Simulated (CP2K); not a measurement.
## Near-edge X-ray absorption of fumaronitrile by TDDFT

Aim: the absorption lines of gas-phase fumaronitrile (C K edge), atom by atom, and how they depend on functional, basis and the core-level correction.

Program: CP2K 2026.2. Level of theory: linear-response TDDFT with core-valence separation, all-electron GAPW. Results are calculated unless marked as measured.

## 1. Starting point

Bond lengths: N1–C2 1.159 Å, C2–C3 1.419 Å, C3–C4 1.340 Å, C4–C5 1.419 Å, C5–N6 1.159 Å, C3–H7 1.086 Å, C4–H8 1.086 Å. Angles: N1–C2–C3 179.4°, C2–C3–C4 121.6°, C2–C3–H7 117.0°, C4–C3–H7 121.4°, C3–C4–C5 121.6°, C3–C4–H8 121.4°, C5–C4–H8 117.0°, C4–C5–N6 179.4°.

## 2. Relaxing the start structure

The start structure is a rough guess, built from the bonding pattern.

run.inp reads:

```
&GLOBAL
  PROJECT mol
  RUN_TYPE GEO_OPT
  PRINT_LEVEL LOW
  PREFERRED_DIAG_LIBRARY SCALAPACK
&END GLOBAL
&MOTION
  &GEO_OPT
    OPTIMIZER BFGS
    MAX_ITER 60
    MAX_FORCE 6.0E-4
    MAX_DR 6.0E-3
    RMS_DR 3.0E-3
  &END GEO_OPT
&END MOTION
&FORCE_EVAL
  &DFT
    BASIS_SET_FILE_NAME BASIS_MOLOPT_UZH
    POTENTIAL_FILE_NAME POTENTIAL_UZH
    CHARGE 0
    &MGRID
      CUTOFF 320
      REL_CUTOFF 40
    &END MGRID
    &SCF
      EPS_SCF 1.0E-6
      MAX_SCF 60
    &END SCF
    &XC
      &XC_FUNCTIONAL PBE
      &END XC_FUNCTIONAL
    &END XC
  &END DFT
  &SUBSYS
    &CELL
      ABC 13 13 13
      PERIODIC XYZ
    &END CELL
    &TOPOLOGY
      &CENTER_COORDINATES
      &END CENTER_COORDINATES
    &END TOPOLOGY
    &COORD
      N     2.934600    0.507700   -0.144200
      C     1.850900    0.163300    0.079200
      C     0.518900   -0.249700    0.342400
      C    -0.518900    0.249700   -0.342400
      C    -1.850900   -0.163300   -0.079200
      N    -2.934600   -0.507700    0.144200
      H     0.378100   -0.989300    1.124600
      H    -0.378100    0.989300   -1.124600
    &END COORD
    &KIND N
      BASIS_SET TZV2P-MOLOPT-PBE-GTH-q5
      POTENTIAL GTH-PBE-q5
    &END KIND
    &KIND C
      BASIS_SET TZV2P-MOLOPT-PBE-GTH-q4
      POTENTIAL GTH-PBE-q4
    &END KIND
    &KIND H
      BASIS_SET TZV2P-MOLOPT-PBE-GTH-q1
      POTENTIAL GTH-PBE-q1
    &END KIND
  &END SUBSYS
&END FORCE_EVAL
```

Launch:

```bash
OMP_NUM_THREADS=2 cp2k.psmp -i run.inp -o run.out
```

Numbers of over 12 decimals in the logs are rounded to 6 here.

Log:

```text
 [... set-up and first SCF ...]
    15 DIIS/Diag.  0.11E-05    1.4     0.00000088       -43.7481634150 -1.17E-11
  *** SCF run converged in    15 steps ***
  Electronic density on regular grids:        -28.0000000004       -0.0000000004
  Core density on regular grids:               27.9999999982       -0.0000000018
  Total charge density on r-space grids:       -0.0000000022
  Total charge density g-space grids:          -0.0000000022
  Overlap energy of the core charge distribution:               1.48382e-05
[...]
Total charge density on r-space grids:       -0.0000000016
  Total charge density g-space grids:          -0.0000000016
  Overlap energy of the core charge distribution:               1.18369e-05
  Self energy of the core charge distribution:               -105.834496
  Core Hamiltonian energy:                                     31.712740
  Hartree energy:                                              42.843831
  Exchange-correlation energy:                                -12.471272
  Total energy:                                               -43.749186
 ENERGY| Total FORCE_EVAL ( QS ) energy [hartree]            -43.749186
```

It took 4.3 min on 2 threads of Arm Neoverse V1, shared host; peak memory 1.2 GiB.

The optimisation converged. Bond lengths (Å): N1–C2 1.169, C2–C3 1.422, C3–C4 1.354, C4–C5 1.422, C5–N6 1.169, C–H 1.091.

## 3. C K edge, PBEh(45%), aug-cc-pVDZ

One atom of each bonding pattern is excited: C2 (bonded to C and N), counted 2 times and C3 (bonded to 2 C and H), counted 2 times.

run.inp reads:

```
&GLOBAL
  PROJECT mol
  RUN_TYPE ENERGY
  PRINT_LEVEL LOW
  PREFERRED_DIAG_LIBRARY SCALAPACK
&END GLOBAL
&FORCE_EVAL
  &DFT
    BASIS_SET_FILE_NAME EMSL_BASIS_SETS
    POTENTIAL_FILE_NAME POTENTIAL
    AUTO_BASIS RI_XAS MEDIUM
    CHARGE 0
    &MGRID
      CUTOFF 300
      REL_CUTOFF 50
      NGRIDS 5
    &END MGRID
    &QS
      METHOD GAPW
    &END QS
    &POISSON
      PERIODIC NONE
      PSOLVER WAVELET
    &END POISSON
    &SCF
      SCF_GUESS ATOMIC
      EPS_SCF 1.0E-07
      MAX_SCF 60
    &END SCF
    &XC
      &XC_FUNCTIONAL
        &HYB_GGA_XC_PBEH
          _BETA 0.45
        &END HYB_GGA_XC_PBEH
      &END XC_FUNCTIONAL
      &HF
        FRACTION 0.45
        &MEMORY
          MAX_MEMORY 3600
        &END MEMORY
      &END HF
    &END XC
    &XAS_TDP
      &DONOR_STATES
        DEFINE_EXCITED BY_INDEX
        ATOM_LIST 2 3
        STATE_TYPES 1s 1s
        N_SEARCH 6
        LOCALIZE
      &END DONOR_STATES
      TAMM_DANCOFF T
      N_EXCITED 30
      GRID C 150 200
      &KERNEL
        RI_REGION 3
        &XC_FUNCTIONAL
          &HYB_GGA_XC_PBEH
            _BETA 0.45
          &END HYB_GGA_XC_PBEH
        &END XC_FUNCTIONAL
        &EXACT_EXCHANGE
          FRACTION 0.45
        &END EXACT_EXCHANGE
      &END KERNEL
    &END XAS_TDP
    &LOCALIZE
    &END LOCALIZE
  &END DFT
  &SUBSYS
    &CELL
      ABC 14 14 14
      PERIODIC NONE
    &END CELL
    &TOPOLOGY
      &CENTER_COORDINATES
      &END CENTER_COORDINATES
    &END TOPOLOGY
    &COORD
      N     2.966510    0.537879   -0.180643
      C     1.866681    0.203036    0.029859
      C     0.545664   -0.233133    0.326191
      C    -0.545664    0.233134   -0.326191
      C    -1.866681   -0.203036   -0.029859
      N    -2.966510   -0.537879    0.180643
      H     0.445609   -0.975562    1.119656
      H    -0.445609    0.975562   -1.119656
    &END COORD
    &KIND N
      BASIS_SET aug-cc-pVDZ
      POTENTIAL ALL
    &END KIND
    &KIND C
      BASIS_SET aug-cc-pVDZ
      POTENTIAL ALL
    &END KIND
    &KIND H
      BASIS_SET aug-cc-pVDZ
      POTENTIAL ALL
    &END KIND
  &END SUBSYS
&END FORCE_EVAL
```

Log:

```text
[banner, memory and clock lines left out]
 [... set-up lines ...]
 [... banner ...]
 TOTAL NUMBERS AND MAXIMUM NUMBERS
  Total number of            - Atomic kinds:                                   3
                             - Atoms:                                          8
                             - Shell sets:                                    58
                             - Shells:                                        64
                             - Primitive Cartesian functions:                116
                             - Cartesian basis functions:                    168
                             - Spherical basis functions:                    156
  Maximum angular momentum of the orbital basis functions:                     2
 SCF PARAMETERS         Density guess:                                    ATOMIC
                        max_scf:                                              60
                        max_scf_history:                                       0
                        max_diis:                                              4
                        eps_scf:                                        1.00E-07
                        eps_scf_history:                                0.00E+00
                        eps_diis:                                       1.00E-01
                        eps_eigval:                                     1.00E-05
                        level_shift [a.u.]:                             0.000000
                        Mixing method:                           DIRECT_P_MIXING
                        No outer SCF
 Extrapolation method: initial_guess
 Number of electrons:                                                         40
 Number of occupied orbitals:                                                 20
 Number of molecular orbitals:                                                20
 Number of orbital functions:                                                156
 Number of independent orbital functions:                                    156
 SCF WAVEFUNCTION OPTIMIZATION
  Step     Update method      Time    Convergence         Total energy    Change
     1 P_Mix/Diag. 0.40E+00   10.1     1.86513542      -264.0877777548 -2.64E+02
     2 P_Mix/Diag. 0.40E+00    3.1     1.23975176      -263.3850744480  7.03E-01
     3 P_Mix/Diag. 0.40E+00    3.1     0.62153133      -263.0794178616  3.06E-01
     4 P_Mix/Diag. 0.40E+00    3.2     0.37571322      -262.9389296032  1.40E-01
     5 P_Mix/Diag. 0.40E+00    3.2     0.21072658      -262.8705160167  6.84E-02
     6 P_Mix/Diag. 0.40E+00    3.2     0.12323684      -262.8353765137  3.51E-02
     7 P_Mix/Diag. 0.40E+00    3.2     0.07127117      -262.8165025241  1.89E-02
     8 DIIS/Diag.  0.28E-02    3.2     0.06359939      -262.8060095909  1.05E-02
     9 DIIS/Diag.  0.30E-03    3.2     0.00042320      -262.7915527395  1.45E-02
    10 DIIS/Diag.  0.20E-03    3.2     0.00043267      -262.7915530266 -2.87E-07
    11 DIIS/Diag.  0.19E-03    3.2     0.00024046      -262.7915531029 -7.62E-08
    12 DIIS/Diag.  0.99E-04    3.2     0.00011827      -262.7915531258 -2.30E-08
    13 DIIS/Diag.  0.88E-05    3.1     0.00000841      -262.7915531336 -7.73E-09
    14 DIIS/Diag.  0.91E-06    3.0     0.00000181      -262.7915531336 -6.59E-11
    15 DIIS/Diag.  0.49E-06    3.1     0.00000089      -262.7915531336 -2.84E-12
    16 DIIS/Diag.  0.22E-06    3.1     0.00000033      -262.7915531336 -8.53E-13
    17 DIIS/Diag.  0.48E-07    3.1     0.00000008      -262.7915531336 -1.71E-13
  *** SCF run converged in    17 steps ***
  Electronic density on regular grids:        -28.8445880156       11.1554119844
  Core density on regular grids:               40.0000000000       -0.0000000000
  Hard and soft densities (Lebedev):         -184.8004767419     -173.6450644352
  Total Rho_soft + Rho1_hard - Rho1_soft      -40.0000003223
  Total charge density (r-space):              -0.0000003223
  Total Rho_soft + Rho0_soft (g-space):        -0.0000003754
  Overlap energy of the core charge distribution:               4.75413e-05
  Self energy of the core charge distribution:               -214.871088
  Core Hamiltonian energy:                                    -43.841608
  Hartree energy:                                              82.204588
  Exchange-correlation energy:                                 -7.678912
  Hartree-Fock Exchange energy:                               -15.503471
  GAPW| Exc from hard and soft atomic rho1:                   -12.555666
  GAPW| local Eh = 1 center integrals:                        -50.545444
  Total energy:                                              -262.791553
  !===========================================================================!
  !                              XAS TDP                                      !
  !    Starting TDDFPT driven X-rays absorption spectroscopy calculations     !
  !===========================================================================!
  # Create and initialize the XAS_TDP environment
 LOCALIZE| The spread relative to a set of orbitals is computed
 LOCALIZE| Orbitals to be localized: Those with index between          1 and        6
 LOCALIZE| Spread defined by the Berry phase operator
 LOCALIZE| Optimal unitary transformation generated by Jacobi algorithm
  XAS_TDP| Reference calculation: Restricted Closed-Shell Kohn-Sham
  XAS_TDP| Tamm-Dancoff Approximation (TDA): On
  XAS_TDP| Transition Dipole Representation: VELOCITY
  XAS_TDP| EPS_PGF_XAS: 1.0E-05 (= EPS_PGF_ORB)
  XAS_TDP| EPS_FILTER: 1.0E-10
  XAS_TDP| Radial Grid(s) Info: Kind,  na,  nr
                                   C, 150, 200
  XAS_TDP| RI Region's Radius:  3.00 Ang
  XAS_TDP| XC Kernel Functional(s) used for the kernel:
 [... set-up lines ...]
  XAS_TDP| Exact Exchange Kernel: Yes
  EXACT_EXCHANGE| Scale: 0.450
  EXACT_EXCHANGE| Potential : Coulomb
  EXACT_EXCHANGE| EPS_SCREENING: 1.0E-08
  XAS_TDP| Overlap matrix occupation:  1.00
  # Localizing core orbitals for better identification
    Spread Functional     sum_in -w_i ln(|z_in|^2)    sum_in w_i(1-|z_in|^2)
                          sum_in w_i(1-|z_in|^2)/n
    Initial Spread (Berry) :               136.8685627802       59.2671047488
                                             9.8778507915
    Localization by iterative Jacobi rotation
    Localization  for spin   1 converged in      3 iterations
    Spread Functional     sum_in -w_i ln(|z_in|^2)    sum_in w_i(1-|z_in|^2)
                          sum_in w_i(1-|z_in|^2)/n
    Total Spread (Berry) :                   0.5356208398        0.5351620370
                                             0.0891936728
  # Diagonalize localized MOs wrt the KS matrix in the subspace of each excited
    atom for better donor state identification.
  # Assign the relevant subset of the    6  lowest energy MOs to excited atoms
                    Associated    Associated        Distance to   MO spread (Ang^2)
  Spin  MO index    atom index     atom kind    MO center (Ang)   -w_i ln(|z_ij|^2)
     1         3             3             C          6.862E-05           2.757E-02
     1         5             2             C          1.575E-05           2.759E-02
  # Integrating the xc kernel on the atomic grids ...
      Excited atom, natoms in RI_REGION:
                 2                    6
                 3                    7
  # Computing the RI 3-center Coulomb integrals ...
  # Computing the RI 3-center Exchange integrals for batch    1(/   1) of 2 atoms of kind: C
  # Start of calculations for donor state of type 1s for atom   2 of kind C
    The following localized MO(s) have been associated with the donor state(s)
    based on the overlap with the components of a minimal STO basis:
                                             Spin   MO index     overlap(sum)
                                                1          5          0.99600
    The next best overlap for spin 1 is 0.00000 for MO with index    1
    Mulliken population analysis retricted to the associated MO(s) yields:
                                                  Spin  MO index     charge
                                                     1         5      0.996
    Calculations done:
    First singlet XAS excitation energy (eV):                281.527659
  # Start of calculations for donor state of type 1s for atom   3 of kind C
    The following localized MO(s) have been associated with the donor state(s)
    based on the overlap with the components of a minimal STO basis:
                                             Spin   MO index     overlap(sum)
                                                1          3          0.98407
    The next best overlap for spin 1 is 0.00000 for MO with index    1
    Mulliken population analysis retricted to the associated MO(s) yields:
                                                  Spin  MO index     charge
                                                     1         3      0.983
    Calculations done:
    First singlet XAS excitation energy (eV):                280.962466
  !===========================================================================!
  !     End of TDDFPT driven X-rays absorption spectroscopy calculations      !
  !===========================================================================!
 ENERGY| Total FORCE_EVAL ( QS ) energy [hartree]           -262.791553
```

The job ended after 71 s (2 threads; peak memory 1.9 GiB; 2 min of CPU time).

156 basis functions. The leading line of an atom is its first one with 35 % of the strongest within 2.5 eV of its lowest line over the strength cut. The first lines with a strength over 0.0015, states within 0.01 eV together:

| atom | energy (eV) | states | strength, one atom |
| --- | --- | --- | --- |
| C2 (bonded to C and N), 2 alike | 281.53 | 1 | 0.0219 |
|  | 282.46 | 1 | 0.0551 |
|  | 285.04 | 1 | 0.0434 |
|  | 285.69 | 1 | 0.0019 |
|  | 287.16 | 1 | 0.0020 |
|  | 288.42 | 1 | 0.0028 |
|  | 288.75 | 1 | 0.0023 |
| C3 (bonded to 2 C and H), 2 alike | 280.96 | 1 | 0.0462 |
|  | 285.52 | 1 | 0.0059 |
|  | 286.44 | 1 | 0.0023 |
|  | 286.72 | 1 | 0.0129 |
|  | 287.23 | 1 | 0.0151 |
|  | 287.37 | 1 | 0.0047 |
|  | 287.85 | 1 | 0.0086 |

On this uncorrected scale the thresholds (GW2X ionisation energy less its shift, from the run below) lie at C2 288.1 and C3 288.8 eV; lines above them are discretised continuum.

Broadened with Gaussians of full width 0.5 eV, alike atoms added (oscillator strength per eV; rows of zeros left out):

| E (eV) | sum | C2 | C3 |
| --- | --- | --- | --- |
| 280.25 | 0.001 | 0.000 | 0.001 |
| 280.50 | 0.017 | 0.000 | 0.017 |
| 280.75 | 0.106 | 0.000 | 0.105 |
| 281.00 | 0.174 | 0.004 | 0.170 |
| 281.25 | 0.104 | 0.035 | 0.069 |
| 281.50 | 0.088 | 0.081 | 0.007 |
| 281.75 | 0.049 | 0.048 | 0.000 |
| 282.00 | 0.027 | 0.027 | 0.000 |
| 282.25 | 0.126 | 0.126 | 0.000 |
| 282.50 | 0.203 | 0.203 | 0.000 |
| 282.75 | 0.083 | 0.083 | 0.000 |
| 283.00 | 0.009 | 0.009 | 0.000 |
| 284.50 | 0.006 | 0.006 | 0.000 |
| 284.75 | 0.064 | 0.064 | 0.000 |
| 285.00 | 0.160 | 0.159 | 0.001 |
| 285.25 | 0.112 | 0.102 | 0.010 |
| 285.50 | 0.043 | 0.021 | 0.022 |
| 285.75 | 0.020 | 0.007 | 0.012 |
| 286.00 | 0.005 | 0.002 | 0.003 |
| 286.25 | 0.011 | 0.001 | 0.010 |
| 286.50 | 0.039 | 0.002 | 0.037 |
| 286.75 | 0.059 | 0.004 | 0.056 |
| 287.00 | 0.063 | 0.008 | 0.056 |
| 287.25 | 0.086 | 0.012 | 0.074 |
| 287.50 | 0.057 | 0.008 | 0.049 |
| 287.75 | 0.041 | 0.003 | 0.038 |
| 288.00 | 0.035 | 0.004 | 0.031 |
| 288.25 | 0.034 | 0.012 | 0.022 |
| 288.50 | 0.053 | 0.017 | 0.036 |
| 288.75 | 0.073 | 0.017 | 0.056 |
| 289.00 | 0.075 | 0.014 | 0.062 |
| 289.25 | 0.053 | 0.008 | 0.045 |
| 289.50 | 0.062 | 0.016 | 0.045 |
| 289.75 | 0.063 | 0.019 | 0.043 |
| 290.00 | 0.046 | 0.008 | 0.038 |
| 290.25 | 0.024 | 0.003 | 0.021 |
| 290.50 | 0.007 | 0.002 | 0.005 |
| 290.75 | 0.011 | 0.009 | 0.002 |
| 291.00 | 0.028 | 0.025 | 0.003 |
| 291.25 | 0.036 | 0.028 | 0.008 |
| 291.50 | 0.037 | 0.018 | 0.019 |
| 291.75 | 0.023 | 0.007 | 0.016 |
| 292.00 | 0.027 | 0.006 | 0.021 |
| 292.25 | 0.048 | 0.009 | 0.039 |
| 292.50 | 0.033 | 0.009 | 0.024 |
| 292.75 | 0.016 | 0.006 | 0.010 |
| 293.00 | 0.013 | 0.005 | 0.008 |

## 4. GW2X correction, C K edge

Changed: GW2X switched on. The orbitals of the earlier run with this functional and basis are copied in, so most of the SCF is skipped.

Changes to run.inp since step 3:

```diff
@@ -25,3 +25,3 @@
     &SCF
-      SCF_GUESS ATOMIC
+      SCF_GUESS RESTART
       EPS_SCF 1.0E-07
@@ -64,2 +64,4 @@
       &END KERNEL
+      &GW2X
+      &END GW2X
     &END XAS_TDP
```

Log:

```text
 [... SCF ...]
 Total energy:                                              -262.791553
 [...]
  # Start of calculations for donor state of type 1s for atom   2 of kind C
    The following localized MO(s) have been associated with the donor state(s)
    based on the overlap with the components of a minimal STO basis:
                                             Spin   MO index     overlap(sum)
                                                1          5          0.99600
    The next best overlap for spin 1 is 0.00000 for MO with index    1
    Mulliken population analysis retricted to the associated MO(s) yields:
                                                  Spin  MO index     charge
                                                     1         5      0.996
    - GW2X correction for donor MO with spin  1 and MO index    5:
                             iteration                convergence (eV)
                                     1                       10.939421
                                     2                        1.605734
                                     3                        0.015029
                                     4                        0.000001
      Final GW2X shift for this donor MO (eV):   6.569973
    Calculations done:
    First singlet XAS excitation energy (eV):                288.097632
    Ionization potentials for XPS (GW2X):                    294.714836
  # Start of calculations for donor state of type 1s for atom   3 of kind C
    The following localized MO(s) have been associated with the donor state(s)
    based on the overlap with the components of a minimal STO basis:
                                             Spin   MO index     overlap(sum)
                                                1          3          0.98407
    The next best overlap for spin 1 is 0.00000 for MO with index    1
    Mulliken population analysis retricted to the associated MO(s) yields:
                                                  Spin  MO index     charge
                                                     1         3      0.983
    - GW2X correction for donor MO with spin  1 and MO index    3:
                             iteration                convergence (eV)
                                     1                       11.111136
                                     2                        2.127809
                                     3                        0.030035
                                     4                        0.000005
      Final GW2X shift for this donor MO (eV):   5.830928
    Calculations done:
    First singlet XAS excitation energy (eV):                286.793393
    Ionization potentials for XPS (GW2X):                    294.657137
  !===========================================================================!
  !     End of TDDFPT driven X-rays absorption spectroscopy calculations      !
  !===========================================================================!
 ENERGY| Total FORCE_EVAL ( QS ) energy [hartree]           -261.505662
```

Wall time 22 s (2 threads); peak memory 1.9 GiB; 37 s of CPU time.

The closing ENERGY line (-261.506 Ha) differs from the SCF total energy (-262.792 Ha); it is printed after the GW2X step and isn't used here.

Against PBEh(45%) in aug-cc-pVDZ, the leading lines move by +6.57 eV (C2, to 288.10) and +5.83 eV (C3, to 286.79).

| atom | GW2X shift (eV) | core ionisation energy (eV) | leading line (eV) | term value (eV) |
| --- | --- | --- | --- | --- |
| C2 | 6.57 | 294.71 | 288.10 | 6.61 |
| C3 | 5.83 | 294.66 | 286.79 | 7.87 |

(Continued in part 2 of 2.)

[Banner, clock and machine lines of the logs are left out without a mark of their own.]

[Logs are printed without paths, hosts, clocks, repeated set-up lines and the standing remarks that a program may print on its own settings, such as how far it seeks lower states.]

[Hosts, paths, dates, database ids (printed as entryN), source tags and the programs' standing remarks are cut or masked in the printed files.]
